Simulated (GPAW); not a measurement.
**1T-GeBr2 monolayer: simulated STM images**

Wanted: filled- and empty-state images of 1T-GeBr2 monolayer, with its work function.

Calculated with GPAW 26.7.0; GPAW, PAW setups; layer in a repeated cell with vacuum, relaxation of atoms and in-plane cell, in the first sound run; inputs show where later runs differ.

Most raw output is cut from this account.

**1. Starting point**

The cell holds 3 atoms: 2 Br and 1 Ge. Cell: a = 3.289 Å, b = 3.289 Å, c = 20.803 Å, α = 90.0°, β = 90.0°, γ = 120.0°. Vacuum lies along c.

**2. Relaxation**

The atoms are relaxed first, since the surface dipole, and with it the work function, follows the positions of the outer layers.

File run.py:

```python
import json
import numpy as np
from ase import Atoms
from ase.filters import FrechetCellFilter
from ase.optimize import BFGS
from gpaw import GPAW, PW

slab = Atoms(
    ['Br', 'Ge', 'Br'],
    positions=[
        [1.64437, 0.94938, 9.00000],
        [0.00000, 0.00000, 10.40155],
        [-0.00000, 1.89875, 11.80309]],
    cell=[[3.28874, 0.0, 0.0], [-1.64437, 2.84813, 0.0], [0.0, 0.0, 20.8031]],
    pbc=[True, True, True])

slab.calc = GPAW(mode=PW(600), xc='PBE', kpts={'size': (12, 12, 1), 'gamma': True},
                 occupations={'name': 'fermi-dirac', 'width': 0.05}, nbands='200%',
                 convergence={'density': 1e-05}, maxiter=200,
                 symmetry={'tolerance': 1e-3}, txt='slab.txt')
result = {}
# The in-plane cell is free; stress needs a cell that repeats along all three vectors
path = []
opt = BFGS(FrechetCellFilter(slab, mask=[1, 1, 0, 0, 0, 1]), maxstep=0.2)
opt.attach(lambda: path.append((slab.get_potential_energy(), slab.positions.tolist(), slab.get_forces().tolist())))
result['relaxed'] = bool(opt.run(fmax=0.02, steps=45))
result['path'] = path
result['cell'] = slab.cell.tolist()
print('in-plane lattice', slab.cell.cellpar().round(4)[[0, 1, 5]])
energy = slab.get_potential_energy()
fermi = slab.calc.get_fermi_level()
v = slab.calc.get_electrostatic_potential().mean((0, 1)) - fermi
n = slab.calc.get_pseudo_density().mean((0, 1))
L = slab.cell[2, 2]
z = np.arange(len(v)) * L / len(v)
low, high = slab.positions[:, 2].min(), slab.positions[:, 2].max()
below, above = np.interp([low - 6.8, high + 6.8], z, v)
slopes = [np.interp(x, z, np.gradient(v, z)) for x in (low - 6.8, high + 6.8)]
eps = np.array([[slab.calc.get_eigenvalues(k, s) for k in range(len(slab.calc.get_ibz_k_points()))]
                for s in range(slab.calc.get_number_of_spins())]) - fermi
top, bottom = eps[eps < 0].max(), eps[eps > 0].min()
dipole = slab.get_dipole_moment()[2]
print(f'energy {energy:.4f} eV, Fermi level {fermi:.4f} eV, dipole {dipole:.5f} e A')
print(f'potential 6.8 A off the faces, from the Fermi level: lower {below:.4f} eV, upper {above:.4f} eV')
print(f'slope of the potential there: lower {slopes[0]:.5f}, upper {slopes[1]:.5f} eV/A')
print(f'nearest levels on the mesh: {top:.4f} and {bottom:.4f} eV')
print('magnetic moment', round(slab.get_magnetic_moment(), 3))
result.update(energy=energy, fermi=fermi, dipole=dipole, below=below, above=above, slopes=slopes, edges=[top, bottom],
              z=z.tolist(), v=v.tolist(), n=n.tolist(), positions=slab.positions.tolist(),
              forces=slab.get_forces(apply_constraint=False).tolist(), moments=slab.get_magnetic_moments().tolist())
json.dump(result, open('result.json', 'w'))
```

Started as:

```console
$ OMP_NUM_THREADS=1 OPENBLAS_NUM_THREADS=1 python run.py
```

It took 6.5 min on 1 thread of Intel Xeon Platinum 8559C (Emerald Rapids), shared host; peak memory 0.52 GiB.

Numbers from this step:

- dipole along the normal: 5.35e-4 e·Å
- levels nearest the Fermi level on the mesh: -1.191, 1.158 eV from the Fermi level

Table of electrostatic potential energy of an electron (without an applied field's), less the Fermi level, planar mean by z:

| z (Å) | electrostatic potential energy of an electron (without an applied field's), less the Fermi level, planar mean (eV) |
| --- | --- |
| 0 | 5.42 |
| 1 | 5.42 |
| 2 | 5.42 |
| 3 | 5.42 |
| 4 | 5.42 |
| 5 | 5.42 |
| 6 | 5.41 |
| 7 | 5.29 |
| 8 | 2.28 |
| 9 | -8.56 |
| 10 | -5.22 |
| 11 | -2.70 |
| 12 | -9.93 |
| 13 | 3.74 |
| 14 | 5.35 |
| 15 | 5.42 |
| 16 | 5.42 |
| 17 | 5.42 |
| 18 | 5.42 |
| 19 | 5.42 |
| 20 | 5.42 |

The pseudo valence density, planar mean by z:

| z (Å) | pseudo valence density, planar mean (e/Å³) |
| --- | --- |
| 5.0 | 1.4e-5 |
| 5.5 | 6.5e-5 |
| 6.0 | 3.2e-4 |
| 6.5 | 0.00154 |
| 7.0 | 0.00757 |
| 7.5 | 0.0372 |
| 8.0 | 0.154 |
| 8.5 | 0.284 |
| 9.0 | 0.297 |
| 9.5 | 0.276 |
| 10.0 | 0.209 |
| 10.5 | 0.0505 |
| 11.0 | 0.245 |
| 11.5 | 0.306 |
| 12.0 | 0.273 |
| 12.5 | 0.259 |
| 13.0 | 0.0910 |
| 13.5 | 0.0197 |
| 14.0 | 0.00400 |
| 14.5 | 8.2e-4 |
| 15.0 | 1.7e-4 |
| 15.5 | 3.6e-5 |
| 16.0 | 7.2e-6 |

The relaxation lowered the energy of the cell by 4.72 eV (energies extrapolated to zero smearing; the optimiser's log prints free energies). The largest force left on a free atom is 0.0017 eV/Å.

**3. The slab's potential**

With the geometry fixed, the planar mean of the potential gives the vacuum level on each side.

This step: GPAW, PAW setups; slab in vacuum (GPAW 26.7.0).

The cell differs from the one that the last finished run ended in (c 20.803 → 21.209 Å).

File run.py:

```python
import json
import numpy as np
from ase import Atoms
from ase.dft.stm import STM
from gpaw import GPAW, PW

slab = Atoms(
    ['Br', 'Ge', 'Br'],
    positions=[
        [2.03345, 1.17402, 9.00000],
        [-0.00000, 0.00000, 10.60433],
        [-0.00000, 2.34802, 12.20865]],
    cell=[[4.0669, -0.0, 0.0], [-2.03345, 3.52203, 0.0], [0.0, 0.0, 21.2086]],
    pbc=[True, True, False])

slab.calc = GPAW(mode=PW(400), xc='PBE', kpts={'size': (12, 12, 1), 'gamma': True},
                 occupations={'name': 'fermi-dirac', 'width': 0.05}, nbands='200%',
                 convergence={'density': 1e-05}, maxiter=200,
                 poissonsolver={'dipolelayer': 'xy'},
                 symmetry={'tolerance': 1e-3}, txt='slab.txt')
result = {}
energy = slab.get_potential_energy()
fermi = slab.calc.get_fermi_level()
v = slab.calc.get_electrostatic_potential().mean((0, 1)) - fermi
n = slab.calc.get_pseudo_density().mean((0, 1))
L = slab.cell[2, 2]
z = np.arange(len(v)) * L / len(v)
low, high = slab.positions[:, 2].min(), slab.positions[:, 2].max()
below, above = np.interp([low - 6.8, high + 6.8], z, v)
slopes = [np.interp(x, z, np.gradient(v, z)) for x in (low - 6.8, high + 6.8)]
eps = np.array([[slab.calc.get_eigenvalues(k, s) for k in range(len(slab.calc.get_ibz_k_points()))]
                for s in range(slab.calc.get_number_of_spins())]) - fermi
top, bottom = eps[eps < 0].max(), eps[eps > 0].min()
dipole = slab.get_dipole_moment()[2]
print(f'energy {energy:.4f} eV, Fermi level {fermi:.4f} eV, dipole {dipole:.5f} e A')
print(f'potential 6.8 A off the faces, from the Fermi level: lower {below:.4f} eV, upper {above:.4f} eV')
print(f'slope of the potential there: lower {slopes[0]:.5f}, upper {slopes[1]:.5f} eV/A')
print(f'nearest levels on the mesh: {top:.4f} and {bottom:.4f} eV')
print('magnetic moment', round(slab.get_magnetic_moment(), 3))
result.update(energy=energy, fermi=fermi, dipole=dipole, below=below, above=above, slopes=slopes, edges=[top, bottom],
              z=z.tolist(), v=v.tolist(), n=n.tolist(), positions=slab.positions.tolist(),
              forces=slab.get_forces(apply_constraint=False).tolist(), moments=slab.get_magnetic_moments().tolist())

# Images need the states of the whole zone, up to time reversal
slab.calc = slab.calc.fixed_density(symmetry={'point_group': False}, txt='states.txt', nbands='320%',
                                    convergence={'bands': 'CBM+2.3'})
stm = STM(slab)
result['stm'] = []
for bias in [-1.5, 2.0]:
    height = high + 3.0
    current = stm.get_averaged_current(bias, height)
    x, y, h = stm.scan(bias, current)
    i, f = divmod(height / L * stm.ldos.shape[2], 1)
    I = abs((1 - f) * stm.ldos[:, :, int(i)] + f * stm.ldos[:, :, int(i) + 1])
    print(f'bias {bias} V: mean current at 3.0 A {current:.4e}, corrugation {np.ptp(h):.4f} A')
    result['stm'].append(dict(bias=bias, current=current, h=(h - high).tolist(), I=I.tolist()))
json.dump(result, open('result.json', 'w'))
```

Elapsed: 69 s, on 1 thread; peak memory 0.54 GiB.

This step gave:

- dipole along the normal: 0.001222 e·Å
- levels nearest the Fermi level on the mesh: -1.418, 0.9304 eV from the Fermi level
- upper work function: 5.188 eV
- lower work function: 5.196 eV
- corrugation -1.5: 0.8340 Å
- corrugation 2: 0.2716 Å
- upper ionisation energy: 6.606 eV

Table of electrostatic potential energy of an electron (without an applied field's), less the Fermi level, planar mean by z:

z (Å), electrostatic potential energy of an electron (without an applied field's), less the Fermi level, planar mean (eV) and a bar from the least value:
```
      0.0        5.2 ##############################
      0.5        5.2 ##############################
      1.0        5.2 ##############################
      1.5        5.2 ##############################
      2.0        5.2 ##############################
      2.5        5.2 ##############################
      3.0        5.2 ##############################
      3.5        5.2 ##############################
      4.0        5.2 ##############################
      4.5        5.2 ##############################
      5.0        5.2 ##############################
      5.5        5.2 ##############################
      6.0        5.2 ##############################
      6.5        5.2 ##############################
      7.0        5.1 ##############################
      7.5        4.9 #############################
      8.0        3.5 ###########################
      8.5       -2.2 ################
      9.0      -10.2 
      9.5       -4.1 ############
     10.0       -2.9 ##############
     10.5       -9.8 #
     11.0       -5.6 #########
     11.5       -2.2 ###############
     12.0       -8.7 ###
     12.5       -6.4 #######
     13.0        2.0 ########################
     13.5        4.5 #############################
     14.0        5.1 ##############################
     14.5        5.2 ##############################
     15.0        5.2 ##############################
     15.5        5.2 ##############################
     16.0        5.2 ##############################
     16.5        5.2 ##############################
     17.0        5.2 ##############################
     17.5        5.2 ##############################
     18.0        5.2 ##############################
     18.5        5.2 ##############################
     19.0        5.2 ##############################
     19.5        5.2 ##############################
     20.0        5.2 ##############################
     20.5        5.2 ##############################
     21.0        5.2 ##############################
```

The pseudo valence density, planar mean by z:

| z (Å) | pseudo valence density, planar mean (e/Å³) |
| --- | --- |
| 5 | 7.7e-6 |
| 6 | 1.7e-4 |
| 7 | 0.00403 |
| 8 | 0.0899 |
| 9 | 0.276 |
| 10 | 0.243 |
| 11 | 0.207 |
| 12 | 0.297 |
| 13 | 0.157 |
| 14 | 0.00785 |
| 15 | 3.3e-4 |
| 16 | 1.3e-5 |

Tip height over the top atom over a1 and a2. Sample bias -1.5 V, constant current at the mean current 3.0 Å over the top atom.

Ten even steps from '0' (2.42 Å) to '9' (3.25 Å):
```
45556777888877765554
55567788888887765554
55678888998888765555
56788899999888765555
67788999999887765555
67889999999887655455
67889999998876554455
78899999998876543456
78899999988765433456
78889998887654323456
78888888876542112456
77888887765421012456
67788776654210012456
67777765543100013455
66666655432111123455
55555554333222333455
55555544444444444455
55555555555555555555
44455555666666555554
44555666777776665554
```
Columns: a1 from 0 to 0.95; rows upwards: a2 from 0 to 0.95.

Local density of states summed over the bias window over a1 and a2. Sample bias -1.5 V, constant height 3.0 Å over the top atom.

Ten even steps from '_' (0.21 × 1e-5 arbitrary) to '@' (1.45 × 1e-5 arbitrary):
```
....::::----====++++++++====----::::....
..::::--====++**********++====--::::....
::::--==++****########****++==--::::....
::--==++**##%%%%%%%%%%##**++==--::......
::--==**##%%@@@@@@@@%%##**==--::::....::
--==++**%%@@@@@@@@@@%%**++==--::......::
--==**##%%@@@@@@@@%%##**==--::........::
--++**##%%@@@@@@%%##**++--::..........::
==++**##%%@@@@%%##**++==::....____....::
==++**##%%%%%%##**++==--::..______..::--
==++****####****++==--::..________..::--
--==++******++==--::::..__________..::::
--====++++====--::....____________....::
----======----::....______________....::
::--------::::....________________....::
::::::::::::......______________......::
::::::::................................
....................::::::..............
..........::::::::::----::::::::::......
......::::::------======------::::::....
```
Columns: a1 from 0 to 0.95; rows upwards: a2 from 0 to 0.95.

Tip height over the top atom over a1 and a2. Sample bias 2 V, constant current at the mean current 3.0 Å over the top atom.

Ten even steps from '_' (2.88 Å) to '@' (3.15 Å):
```
______..::==++++********++++==::..______
____..::==++**##########**++==::..______
....::==++**##%%%%%%%%##**++==::....____
..::==++##%%%%@@@@@@%%%%##++==::....__..
::==++**%%%%@@@@@@@@%%%%**++==::........
--++**##%%@@@@@@@@@@%%##**++--::......::
==++##%%@@@@@@@@@@@@%%##++==::........::
==**##%%@@@@@@@@@@%%##**==--::......::--
++**##%%@@@@@@@@%%##**++--::........::--
++**##%%%%%%%%%%##**++==::....__....::==
++**####%%%%####**++==::....____....::==
==++****##****++==--::..__________..::--
==++++++++++++==--::....________....::--
--==========--::::....__________....::::
::::::::::::::......____________......::
........................__..............
..____..................................
__________......::::::::::::::......____
________....::::----====----::::....____
______....::--====++++++====--::....____
```
Columns: a1 from 0 to 0.95; rows upwards: a2 from 0 to 0.95.

Local density of states summed over the bias window over a1 and a2. Sample bias 2 V, constant height 3.0 Å over the top atom.

Ten even steps from '_' (3.89 × 1e-5 arbitrary) to '@' (6.83 × 1e-5 arbitrary):
```
______..::----==++++++++==----::..______
____..::--==++++******++++==--::..______
__..::--==++**########**++==--::..______
..::--==++####%%%%%%####++==--::..______
..--==++##%%@@@@@@@@%%##++==--....____..
::--++**##@@@@@@@@@@##**++--::....__....
--==++##%%@@@@@@@@%%##++==--::........::
--++**##%%@@@@@@%%##**++--::....__....::
==++**##%%@@@@%%##**++==::....____....::
==++**####%%####**++==--::..______..::--
==++++**####**++++==--::..________..::--
--==++++++++++==--::::..__________..::::
----========----::....____________....::
::----------::::....______________....::
..::::::::........________________......
................__________________......
______________....................______
____________........::::::........______
__________....::::::----::::::....______
________....::----======----::....______
```
Columns: a1 from 0 to 0.95; rows upwards: a2 from 0 to 0.95.

The layer is gapped, so the Fermi level lies somewhere inside the gap, set by smearing and numerics, and these work functions are no property of the material; the band edges below the vacuum level are. The potential is flat to 6.8e-5 eV/Å where it is read, so the vacuum is wide enough.

**4. A changed run**

One more run, with changed settings.

run.py: that of step 3 with these lines changed.

```diff
@@ -3,4 +3,4 @@
 from ase import Atoms
-from ase.dft.stm import STM
 from gpaw import GPAW, PW
+from gpaw.external import ConstantElectricField
 
@@ -13,3 +13,3 @@
     cell=[[4.0669, -0.0, 0.0], [-2.03345, 3.52203, 0.0], [0.0, 0.0, 21.2086]],
-    pbc=[True, True, False])
+    pbc=[True, True, True])
 
@@ -17,4 +17,4 @@
                  occupations={'name': 'fermi-dirac', 'width': 0.05}, nbands='200%',
-                 convergence={'density': 1e-05}, maxiter=200,
-                 poissonsolver={'dipolelayer': 'xy'},
+                 convergence={'density': 1e-05}, maxiter=100,
+                 external=ConstantElectricField(0.1, [0, 0, 1]),
                  symmetry={'tolerance': 1e-3}, txt='slab.txt')
@@ -42,16 +42,2 @@
               forces=slab.get_forces(apply_constraint=False).tolist(), moments=slab.get_magnetic_moments().tolist())
-
-# Images need the states of the whole zone, up to time reversal
-slab.calc = slab.calc.fixed_density(symmetry={'point_group': False}, txt='states.txt', nbands='320%',
-                                    convergence={'bands': 'CBM+2.3'})
-stm = STM(slab)
-result['stm'] = []
-for bias in [-1.5, 2.0]:
-    height = high + 3.0
-    current = stm.get_averaged_current(bias, height)
-    x, y, h = stm.scan(bias, current)
-    i, f = divmod(height / L * stm.ldos.shape[2], 1)
-    I = abs((1 - f) * stm.ldos[:, :, int(i)] + f * stm.ldos[:, :, int(i) + 1])
-    print(f'bias {bias} V: mean current at 3.0 A {current:.4e}, corrugation {np.ptp(h):.4f} A')
-    result['stm'].append(dict(bias=bias, current=current, h=(h - high).tolist(), I=I.tolist()))
 json.dump(result, open('result.json', 'w'))
```

It took 48 s on 1 thread; peak memory 0.4 GiB.

The run finished. A setting was moved off its sound value on purpose, so it serves as a test and not as the result.

The fault put into the input: a field without a dipole layer in a repeating cell (field = 0.1, dipole = false and pbc_z = true).

The two runs compared:

| quantity | this run | sound run | difference |
| --- | --- | --- | --- |
| dipole along the normal (e·Å) | 0.049496 | 0.0012221 | 0.0483 |

The two runs differ clearly in the dipole along the normal: 0.0495 e·Å against 0.00122 e·Å.

**5. Outcome**

| Quantity | Value |
| --- | --- |
| work function, upper and lower face (Fermi level placed in the gap by the smearing) | 5.188 and 5.196 eV |
| ionisation energy from the upper face (highest filled level on the mesh) | 6.61 eV |
| electron affinity from the upper face (lowest empty Kohn-Sham level on the mesh) | 4.26 eV |
| dipole along the normal | 0.0012 e Å, near the numerical noise |
| corrugation at -1.5 V | 0.834 Å |
| corrugation at 2 V | 0.272 Å |

**Reading.** The corrugation at constant current is largest at -1.5 V, where the tip height varies by 0.83 Å over the cell. Negative sample bias images filled states, positive bias empty ones. The levels nearest the Fermi level on the mesh lie 2.35 eV apart, so the slab is gapped there: the smearing puts the Fermi level inside the gap, and from either face the ionisation energy is the work function plus 1.4 eV. Both are Kohn-Sham levels on the mesh, and semilocal gaps are too small, so the affinity tends to come out too large and the ionisation energy too small. The images are of Tersoff-Hamann type: an s-wave tip, no tip-sample forces, heights closer than in a microscope. The starting lattice was a guess from atomic radii; the relaxation moved it by 24 %. Biases count from a Fermi level whose place in the gap is arbitrary, so only their reach past the band edges has a meaning. The small printed dipole stands for a step of -15 meV from the lower to the upper face, and the probes find -7.5 meV; values this small are near the numerical noise of both. The layer's cell and atoms come from the relaxation; spin-orbit coupling and temperature are left out.

[Logs are printed without paths, hosts, clocks, repeated set-up lines and the standing remarks that a program may print on its own settings, such as how far it seeks lower states.]

[Hosts, paths, dates, database ids (printed as entryN), source tags and the programs' standing remarks are cut or masked in the printed files.]
